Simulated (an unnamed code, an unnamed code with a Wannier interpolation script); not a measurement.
# La2O3 (P-3m1): quasiparticle bands by Wannier interpolation

Wanted: quasiparticle gap and band widths of La2O3 (P-3m1) over the whole zone.

Method: LDA, Wannier functions and G0W0, plane waves, PAW, in the unnamed code.

## (1) Starting point

It takes space group P-3m1 (No. 164, trigonal). The conventional cell has a = 3.931 Å, b = 3.931 Å, c = 6.112 Å, α = 90.00°, β = 90.00°, γ = 120.00°. La has 7 O at 2.36 to 2.72 Å nearest. O has 4 La at 2.36 to 2.44 Å nearest. O has 6 La at 2.72 Å nearest. Farther neighbours and most contacts between anions are not listed.

Coordinates:

```cif
data_structure
_symmetry_space_group_name_H-M 'P 1'
_symmetry_Int_Tables_number 1
_cell_length_a 3.9308
_cell_length_b 3.9308
_cell_length_c 6.1120
_cell_angle_alpha 90.000
_cell_angle_beta 90.000
_cell_angle_gamma 120.000
_cell_volume 81.78
loop_
_atom_site_label
_atom_site_type_symbol
_atom_site_fract_x
_atom_site_fract_y
_atom_site_fract_z
_atom_site_occupancy
La1 La 0.66667 0.33333 0.75376 1
La2 La 0.33333 0.66667 0.24624 1
O3 O 0.66667 0.33333 0.35411 1
O4 O 0.33333 0.66667 0.64589 1
O5 O 0.00000 0.00000 0.00000 1
```

The cell and positions are those that the Materials Project relaxed with its own functionals (PBE, PBE+U or r2SCAN), kept fixed. Spin-orbit coupling is left out unless a step names it. The default PAW set here is soft_2. Its files were made with PBE.

## (2) LDA bands

Levels along a band path, at the cheap level, show where the edges lie and whether the meshes to come will hold them.

This step: DFT, LDA, plane waves, PAW.

input.yaml reads:

```yaml
crystal:
  lattice:
    - [3.930777878, 0.0, 0.0]
    - [-1.965388939, 3.404153499, 0.0]
    - [0.0, 0.0, 6.11195352]
  atoms:
    - { symbol: La, position: [0.66666667, 0.33333333, 0.75376432] }
    - { symbol: La, position: [0.33333333, 0.66666667, 0.24623568] }
    - { symbol: O, position: [0.66666667, 0.33333333, 0.35410935] }
    - { symbol: O, position: [0.33333333, 0.66666667, 0.64589065] }
    - { symbol: O, position: [0.0, 0.0, 0.0] }
kpoints:
  mp_grid: { grid: [6, 6, 4] }
  band_path:
    path:
      - [[0.0, 0.0, 0.0], [0.5, 0.0, 0.0], [0.33333333, 0.33333333, 0.0], [0.0, 0.0, 0.0], [0.0, 0.0, 0.5], [0.5, 0.0, 0.5], [0.33333333, 0.33333333, 0.5], [0.0, 0.0, 0.5]]
      - [[0.5, 0.0, 0.5], [0.5, 0.0, 0.0]]
      - [[0.33333333, 0.33333333, 0.5], [0.33333333, 0.33333333, 0.0]]
    npoints: 10
hamiltonian:
  xc: lda
scf:
  occupations: { method: fermi_dirac, width: 0.02 }
  n_extra_bands: 43
output:
  eigenvalues: true
  fatbands: true
  write_density: true
  write_potential: true
  elf: true
  volumetric_format: npy
```

Command:

```bash
$ dft run input.yaml --threads 4 --pin off --max-ram 18432MiB --backend cpu --events-out ev --progress --plain --runs-dir out
```

Numbers of over 12 decimals in the logs are rounded to 6 here.

The log of the run:

```text
La: projections on atomic orbitals take those of the free atom [Kr 4d10] 4f0 5s2 5p6 5d1 6s2, of charge +0.00 (hamiltonian.pseudopotentials.projection_atoms); the dataset's partial waves leave at most 1.9e-5 of an orbital's norm unspanned inside its sphere
scf.n_extra_bands = 43 over 20 filled bands (N_el = 40.0): the run solves 63 bands
Engine: dft, aarch64-unknown-linux-gnu
Pseudopotentials: kind: paw
Pseudopotential: La, paw, valence charge 11, recommended cutoff 420 eV (normal), La.paw
Pseudopotential: O, paw, valence charge 6, recommended cutoff 420 eV (normal), O.paw
Functional definition: SPW92
  exchange = slater_x
  correlation = pw_c
Crystal: 5 atoms, lattice volume = 81.784 Å³
Basis set: ecut = 420 eV, 1641 PW (Γ)
Bands: 63, of which v1, the nominal top of the filled ones, is band 20 counted from 1 (19 counted from 0)
Symmetry: 12 space group operations
Space group: P-3m1 (ITA 164), of the structure as read, at distance tolerance 4.3e-5 Å
k-points: 24 of 144
Non-local potential: La, projectors of the file, l = 0: 3, l = 1: 2, l = 2: 2, l = 3: 3
Non-local potential: O, projectors of the file, l = 0: 2, l = 1: 2, l = 2: 1
PAW form: soft (Blöchl's): semilocal exchange-correlation on the pseudo side does not see the compensation charge
PAW frozen core: La, regenerated for the run's functional, and the local potential with it (the file was generated under x = pbe(κ = 0.804, μ = 0.219515), c = pbe(β = 0.066725))
PAW frozen core: O, regenerated for the run's functional, and the local potential with it (the file was generated under x = pbe(κ = 0.804, μ = 0.219515), c = pbe(β = 0.066725))
PAW one-centre angular grid: La, 590 points (default); XC on 64 Gauss nodes
PAW one-centre angular grid: O, 110 points (default); XC on 64 Gauss nodes
Initial density: superposition of atomic densities (neutral atoms: chi_scale 0, normalization atom), corrected by the library's trained network
Initial wavefunctions: pseudopotential atomic-orbital guess
Functional: x = slater, c = lda
SCF iter   1: F=—  HF=-13827.929800 eV  |F-HF|=—  |Δ(HF+E_count)|=         —  Δρ=1.61e-2  dr2=2.11e-1  ethr=1.77e-3  ⟨swp⟩=5.0  Hψ=5751  notcnv=0  defer=464
preconditioner: auto → Resta (q_TF=auto, 2.422 Å⁻¹)  ε∞=2.6  [insulator: Δε(μ)=3.556 eV  Ē_g=19.521 eV  σ=0.020 eV  W_gap=1.00  n_scr=22 (ndim 8)  ℏωp=24.6 eV  f_vac=0.023  D(μ)=0.00/eV (n_scr^D=0)  ε∞_Penn≈2.6]
SCF iter   2: F=—  HF=-13827.899185 eV  |F-HF|=—  |Δ(HF+E_count)|=   3.06e-2  Δρ=9.65e-3  dr2=5.57e-2  ethr=5.29e-4  ⟨swp⟩=2.9  Hψ=2248  notcnv=0  defer=914
SCF iter   3: F=—  HF=-13827.886563 eV  |F-HF|=—  |Δ(HF+E_count)|=   1.26e-2  Δρ=2.11e-3  dr2=1.97e-3  ethr=1.39e-4  ⟨swp⟩=2.1  Hψ=948  notcnv=0  defer=914
SCF iter   4: F=—  HF=-13827.886392 eV  |F-HF|=—  |Δ(HF+E_count)|=   1.71e-4  Δρ=1.35e-3  dr2=1.45e-3  ethr=4.93e-6  ⟨swp⟩=2.0  Hψ=1097  notcnv=0  defer=914
SCF iter   5: F=—  HF=-13827.886111 eV  |F-HF|=—  |Δ(HF+E_count)|=   2.81e-4  Δρ=1.43e-4  dr2=1.59e-5  ethr=3.63e-6  ⟨swp⟩=2.0  Hψ=811  notcnv=0  defer=914
SCF iter   6: F=—  HF=-13827.886114 eV  |F-HF|=—  |Δ(HF+E_count)|=   2.87e-6  Δρ=5.19e-5  dr2=2.05e-6  ethr=3.97e-8  ⟨swp⟩=2.8  Hψ=1950  notcnv=0  defer=914
SCF iter   7: F=-13827.886114 eV  HF=-13827.886114 eV  |F-HF|=1.50e-8  |Δ(HF+E_count)|=   8.48e-8  Δρ=8.06e-6  dr2=3.79e-8  ethr=2.50e-10  ⟨swp⟩=10.5  Hψ=9622  notcnv=0
SCF 1 converged in 7 iterations: F = -13827.886114 eV  dr2 = 3.79e-8
[...]
NSCF: frozen V_eff on 93 k-points
SCF converged after 7 iterations
Free energy (F): -13827.886114 eV
Harris-Foulkes:  -13827.886114 eV  (|F-HF|=1.50e-8)
Internal energy: -13827.886114 eV  (E = F + TS)
E sigma→0 (E₀):  -13827.886114 eV
Fermi energy:    11.192640 eV
--- Per-component energies (eV) ---
  E_band       = -18.818261
  E_kinetic    = 907.396474
  E_local      = -1537.233976  (includes V_loc(G=0)·N_el)
  E_nonlocal   = 349.756569
  E_hartree    = 542.184630
  E_xc         = -496.557516
  E_vxc        = -577.548545  (∫ρ·V_xc dr)
  E_paw        = -10929.933361  (= ΣΔE_a)
  E_vpaw       = -245.564350  (= ΣTr[D̂ρ^β])
  E_aug_tail   = 0.007316  (compensation charges beyond the density's cutoff)
  E_ewald      = -2664.442448
  E_core_change = 0.936197  (= ΣΔE_core)
  E_smearing   = -0.000000  (= −TS)
  E_closure    = -0.000000  (closes the sum)
  Σ components = -13827.886114   (vs F -13827.886114, Δ=0.00e0)
--- Band table (eV; the first three rows and the last of 24) ---
  k-point 0: bands = [... 16 lower, 7.6130, 8.9238, 8.9238, 9.1941, 13.4488, 13.8237, 13.8237, 14.3511, ... 39 higher]
  k-point 1: bands = [... 16 lower, 7.9938, 8.8841, 8.9705, 8.9705, 13.6169, 13.8899, 13.8899, 14.3916, ... 39 higher]
  k-point 2: bands = [... 16 lower, 8.2891, 8.4905, 9.0235, 9.0235, 13.8736, 13.9504, 13.9504, 14.1694, ... 39 higher]
  k-point 23: bands = [... 16 lower, 8.7315, 9.0370, 9.0370, 9.1115, 13.4414, 14.0688, 14.1390, 14.1390, ... 39 higher]
```

It took 7.2 s on 4 threads of Arm Neoverse V1, shared host; peak memory 0.54 GiB; 28 s of CPU time.

This step gave:

- filled bands: 20
- gap: 3.733 eV
- valence top at: L
- conduction bottom at: K
- least direct gap: 3.824 eV

The gap is indirect, with the least direct gap 0.09 eV higher.

Valence density in the ac plane at fractional y = 0.333, with atoms of La and O within 0.2 Å of it. It is the smooth field of the valence electrons, not physical close to the nuclei.

Ten steps, logarithmic in the rise over the least value, from '0' (0.0 e/Å³) to '9' (6.9 e/Å³), each cell a mean:
```
12221112333211
11111124555432
11111245666653
21111356666654
21112456666664
22222456666664
22222356666654
22222235666543
11111123444421
01110112333311
00000123455421
10000135787642
11111246899753
22222347999853
23333346898743
33443234566532
23333222343322
22332111111111
12222100000000
12221100000000
12222100000001
```
Columns run along a (3.9 Å), rows up along c (6.1 Å). Atoms in or near the plane, at fractional coordinates: La at (0.67, 0.75), O at (0.67, 0.35).

Electrostatic potential energy in the ac plane at fractional y = 0.333, with atoms of La and O within 0.2 Å of it. With pseudopotentials it is smooth inside the atoms' cores, unlike the true potential.

Ten even steps from '_' (-35 eV) to '@' (14 eV), each cell a mean:
```
@@@@@@@@@@@@@@%%%%####%%%%@@
@@@@@@@@@@@@%%##++++++**%%%%
@@@@@@@@@@%%**--..____::++##
%%@@@@@@@@##++____..____--**
%%@@@@@@@@##--__::**==__::**
%%@@@@@@@@##==__..++--__::**
@@@@@@@@@@%%++..________==##
@@@@@@@@@@%%##==::..::==**%%
@@@@@@@@@@@@%%##******##%%@@
@@@@@@@@@@@@@@@@%%%%%%@@@@@@
@@@@@@@@@@@@@@@@@@%%%%@@@@@@
@@@@@@@@@@@@@@%%++--==##@@@@
@@@@%%%%@@@@@@**..____==@@@@
%%%%%%%%%%@@@@++..____--%%@@
%%######%%%%@@##--..::++@@@@
%%########%%@@@@%%**##@@@@@@
%%######%%%%@@@@@@@@@@@@@@@@
%%%%%%%%%%@@@@@@@@@@@@@@@@@@
@@@@@@@@@@@@@@@@@@@@@@@@@@@@
@@@@@@@@@@@@@@@@@@@@@@@@@@@@
@@@@@@@@@@@@@@@@@@@@@@@@@@@@
```
Columns run along a (3.9 Å; values clipped at the 3rd and 97th percentile), rows up along c (6.1 Å). Atoms in or near the plane, at fractional coordinates: La at (0.67, 0.75), O at (0.67, 0.35).

## (3) Wannier functions (La:4f O:2p) on 12×12×8

Localised functions give a small Hamiltonian that interpolates between mesh points at no cost.

This step: maximally localised Wannier functions, LDA, plane waves, PAW.

input.yaml, the sections that differ from step 2:

```yaml
kpoints:
  mp_grid: { grid: [6, 6, 4] }
scf:
  occupations: { method: fixed }
  n_extra_bands: 43
output:
  wannier:
    kmesh: [12, 12, 8]
    projections: [{ species: La, l: f, shell: 4 }, { species: O, l: p, shell: 2 }]
    minimise: true
    write_hr: true
    seedname: w
    conv_tol: 1.0e-07
    max_iter: 4000
    disentanglement:
      window: [6.12, 17.75]
      frozen_window: [6.12, 14.75]
      conv_tol: 1.0e-08
# crystal, hamiltonian: as in step 2
```

The log of the run:

```text
[...]
Crystal: 5 atoms, lattice volume = 81.784 Å³
Basis set: ecut = 420 eV, 1641 PW (Γ)
Bands: 63, of which v1, the nominal top of the filled ones, is band 20 counted from 1 (19 counted from 0)
Symmetry: 12 space group operations
[...]
k-points: 24 of 144
[...]
SCF iter   1: F=—  HF=-13827.930539 eV  |F-HF|=—  |Δ(HF+E_count)|=         —  Δρ=1.61e-2  dr2=2.12e-1  ethr=1.77e-3  ⟨swp⟩=4.0  Hψ=4694  notcnv=0  defer=932
[...]
SCF iter   7: F=-13827.886114 eV  HF=-13827.886114 eV  |F-HF|=1.47e-8  |Δ(HF+E_count)|=   3.85e-9  Δρ=7.72e-6  dr2=3.87e-8  ethr=2.50e-10  ⟨swp⟩=11.5  Hψ=10973  notcnv=0
SCF 1 converged in 7 iterations: F = -13827.886114 eV  dr2 = 3.87e-8
[...]
NSCF: frozen V_eff on 134 k-points
the Wannier pass solved 134 of the 1152 points of its mesh, and has the states at the others by symmetry: states obtained by the crystal's operations at points that were solved too leave a residual of 3.34e-13 eV (read by the count's bands and the next), within 1.11e-5 eV
SCF converged after 7 iterations
Free energy (F): -13827.886114 eV
[...]
Internal energy: -13827.886114 eV  (E = F + TS)
E sigma→0 (E₀):  -13827.886114 eV
Fermi energy:    9.317330 eV
[...]
--- Band table (eV; the first three rows and the last of 24) ---
  k-point 0: bands = [... 16 lower, 7.6129, 8.9238, 8.9238, 9.1941, 13.4488, 13.8237, 13.8237, 14.3511, ... 39 higher]
  k-point 1: bands = [... 16 lower, 7.9938, 8.8841, 8.9705, 8.9705, 13.6169, 13.8899, 13.8899, 14.3916, ... 39 higher]
  k-point 2: bands = [... 16 lower, 8.2891, 8.4905, 9.0235, 9.0235, 13.8735, 13.9504, 13.9504, 14.1694, ... 39 higher]
  k-point 23: bands = [... 16 lower, 8.7315, 9.0370, 9.0370, 9.1115, 13.4414, 14.0688, 14.1390, 14.1390, ... 39 higher]
Wannier search: line search 1 of at most 4000: gauge-dependent spread (as the search counts it) 8.7265391 Å², largest recent change 2.5e0 Å² and fall left 1.1e-2 Å² against conv_tol 1.0e-7 Å², 0 stops escaped
WARN: <dir> 492 periodic images of 492 elements of H(R) lie 4.88e-4 to 1.95e-3 Å beyond their element's nearest image, near the 9.77e-4 Å window within which an element is shared among its images; whether they share it moves the interpolated H(k) by 1.2e-3 eV (Frobenius norm, root mean square over the Brillouin zone); at the model's own mesh points H(k) does not change
```

Elapsed: 54 s, on 4 threads; peak memory 2.5 GiB; 2.9 min of CPU time.

Numbers from this step:

```yaml
gauge_invariant_spread: 42.00 Å²
diagonal_spread: 0.4523 Å²
off_diagonal_spread: 7.509 Å²
total_spread: 49.96 Å²
least_projectability: 0.07447
localisation_steps: 52
disentanglement_steps: 314
r_m_s_interpolation_error: 7.49e-4 eV
r_m_s_error_near_the_gap: 8.19e-4 eV
```

Near the gap the model misses directly solved bands by 0.8 meV r.m.s. and by 10 meV at most in the window tested. This tests the starting bands, not the corrections carried with them.

Wannier functions, by row:

| function | x (Å) | y (Å) | z (Å) | spread (Å²) | nearest atom | distance (Å) |
| --- | --- | --- | --- | --- | --- | --- |
| 1 | 1.755 | 1.256 | 4.931 | 2.943 | La1 | 0.405 |
| 2 | 2.176 | 1.256 | 4.931 | 2.943 | La1 | 0.405 |
| 3 | 1.965 | 0.892 | 4.931 | 2.943 | La1 | 0.405 |
| 4 | 1.758 | 1.015 | 4.492 | 2.675 | La1 | 0.265 |
| 5 | 2.173 | 1.015 | 4.493 | 2.676 | La1 | 0.265 |
| 6 | 1.966 | 1.135 | 4.608 | 1.115 | La1 | 0.002 |
| 7 | 1.965 | 1.374 | 4.493 | 2.676 | La1 | 0.265 |
| 8 | -0.21 | 2.148 | 1.181 | 2.943 | La2 | 0.405 |
| 9 | 0.21 | 2.148 | 1.181 | 2.943 | La2 | 0.405 |
| 10 | 0 | 2.512 | 1.181 | 2.943 | La2 | 0.405 |
| 11 | 0.207 | 2.389 | 1.62 | 2.675 | La2 | 0.265 |
| 12 | -0.207 | 2.389 | 1.619 | 2.676 | La2 | 0.265 |
| 13 | 0 | 2.269 | 1.503 | 1.115 | La2 | 0.002 |
| 14 | 0 | 2.03 | 1.619 | 2.676 | La2 | 0.265 |
| 15 | 1.983 | 1.145 | 2.276 | 1.574 | O3 | 0.114 |
| 16 | 1.91 | 1.209 | 2.113 | 1.627 | O3 | 0.106 |
| 17 | 2.002 | 1.049 | 2.113 | 1.627 | O3 | 0.106 |
| 18 | -0.018 | 2.259 | 3.835 | 1.574 | O4 | 0.114 |
| 19 | 0.056 | 2.195 | 3.999 | 1.627 | O4 | 0.106 |
| 20 | -0.037 | 2.355 | 3.999 | 1.627 | O4 | 0.106 |
| 21 | 0 | 0 | 0 | 1.454 | O5 | 0 |
| 22 | 0 | 0 | 0 | 1.454 | O5 | 0 |
| 23 | 0 | 0 | 0 | 1.454 | O5 | 0 |

Frozen up to 5.43 eV; above it the model need not follow the bands. Electronic bands along the path, in eV, zero at the valence-band top:

| point | band 17 | band 18 | band 19 | band 20 | band 21 | band 22 | band 23 | band 24 |
| --- | --- | --- | --- | --- | --- | --- | --- | --- |
| Γ | -1.70 | -0.39 | -0.39 | -0.12 | 4.13 | 4.51 | 4.51 | 5.03 |
| halfway | -1.01 | -0.90 | -0.38 | -0.24 | 4.09 | 4.57 | 4.85 | 5.15 |
| M | -0.73 | -0.64 | -0.42 | -0.30 | 3.75 | 4.59 | 5.06 | 5.10 |
| halfway | -0.82 | -0.67 | -0.48 | -0.32 | 3.80 | 4.52 | 4.90 | 4.98 |
| K | -0.84 | -0.84 | -0.81 | -0.09 | 3.73 | 4.64 | 4.64 | 4.89 |
| halfway | -0.93 | -0.81 | -0.57 | -0.18 | 4.08 | 4.49 | 4.90 | 5.08 |
| Γ | -1.70 | -0.39 | -0.39 | -0.12 | 4.13 | 4.51 | 4.51 | 5.03 |
| halfway | -1.32 | -0.43 | -0.35 | -0.35 | 4.30 | 4.57 | 4.57 | 5.07 |
| A | -1.03 | -0.83 | -0.29 | -0.29 | 4.56 | 4.63 | 4.63 | 4.85 |
| halfway | -1.28 | -0.55 | -0.32 | -0.11 | 4.33 | 4.73 | 4.80 | 4.95 |
| L | -0.96 | -0.73 | -0.36 | 0.00 | 4.30 | 4.49 | 4.94 | 5.09 |
| halfway | -0.85 | -0.61 | -0.17 | -0.07 | 4.31 | 4.45 | 4.92 | 5.01 |
| H | -0.59 | -0.28 | -0.28 | -0.21 | 4.12 | 4.75 | 4.82 | 4.82 |
| halfway | -1.07 | -0.59 | -0.27 | -0.10 | 4.41 | 4.61 | 4.80 | 5.01 |
| A | -1.03 | -0.83 | -0.29 | -0.29 | 4.56 | 4.63 | 4.63 | 4.85 |
| jump to L | -0.96 | -0.73 | -0.36 | 0.00 | 4.30 | 4.49 | 4.94 | 5.09 |
| halfway | -0.85 | -0.56 | -0.38 | -0.20 | 3.98 | 4.59 | 4.99 | 5.11 |
| M | -0.73 | -0.64 | -0.42 | -0.30 | 3.75 | 4.59 | 5.06 | 5.10 |
| jump to H | -0.59 | -0.28 | -0.28 | -0.21 | 4.12 | 4.75 | 4.82 | 4.82 |
| halfway | -0.71 | -0.49 | -0.49 | -0.14 | 3.90 | 4.75 | 4.75 | 4.85 |
| K | -0.84 | -0.84 | -0.81 | -0.09 | 3.73 | 4.64 | 4.64 | 4.89 |

The same for Kohn-Sham, solved directly:

| point | band 17 | band 18 | band 19 | band 20 | band 21 | band 22 | band 23 | band 24 |
| --- | --- | --- | --- | --- | --- | --- | --- | --- |
| Γ | -1.70 | -0.39 | -0.39 | -0.12 | 4.13 | 4.51 | 4.51 | 5.03 |
| M | -0.73 | -0.64 | -0.42 | -0.30 | 3.75 | 4.59 | 5.06 | 5.10 |
| K | -0.84 | -0.84 | -0.81 | -0.09 | 3.73 | 4.64 | 4.64 | 4.89 |
| Γ | -1.70 | -0.39 | -0.39 | -0.12 | 4.13 | 4.51 | 4.51 | 5.03 |
| A | -1.03 | -0.83 | -0.29 | -0.29 | 4.56 | 4.63 | 4.63 | 4.85 |
| L | -0.96 | -0.73 | -0.36 | 0.00 | 4.30 | 4.49 | 4.94 | 5.09 |
| H | -0.59 | -0.28 | -0.28 | -0.21 | 4.12 | 4.75 | 4.82 | 4.82 |
| A | -1.03 | -0.83 | -0.29 | -0.29 | 4.56 | 4.63 | 4.63 | 4.85 |
| L | -0.96 | -0.73 | -0.36 | 0.00 | 4.30 | 4.49 | 4.94 | 5.09 |
| M | -0.73 | -0.64 | -0.42 | -0.30 | 3.75 | 4.59 | 5.06 | 5.10 |
| H | -0.59 | -0.28 | -0.28 | -0.21 | 4.12 | 4.75 | 4.82 | 4.82 |
| K | -0.84 | -0.84 | -0.81 | -0.09 | 3.73 | 4.64 | 4.64 | 4.89 |

(Part 1 of 3 ends here.)

[Paths, hosts, dates, memory and timing lines, banners, echoed tables and standing remarks are left out of the program output.]

[Logs are printed without paths, hosts, clocks, repeated set-up lines and the standing remarks that a program may print on its own settings, such as how far it seeks lower states.]

[Runs of the session that timed out or met a known fault of the program may be left out.]

[Hosts, paths, dates, database ids (printed as entryN), source tags and the programs' standing remarks are cut or masked in the printed files.]
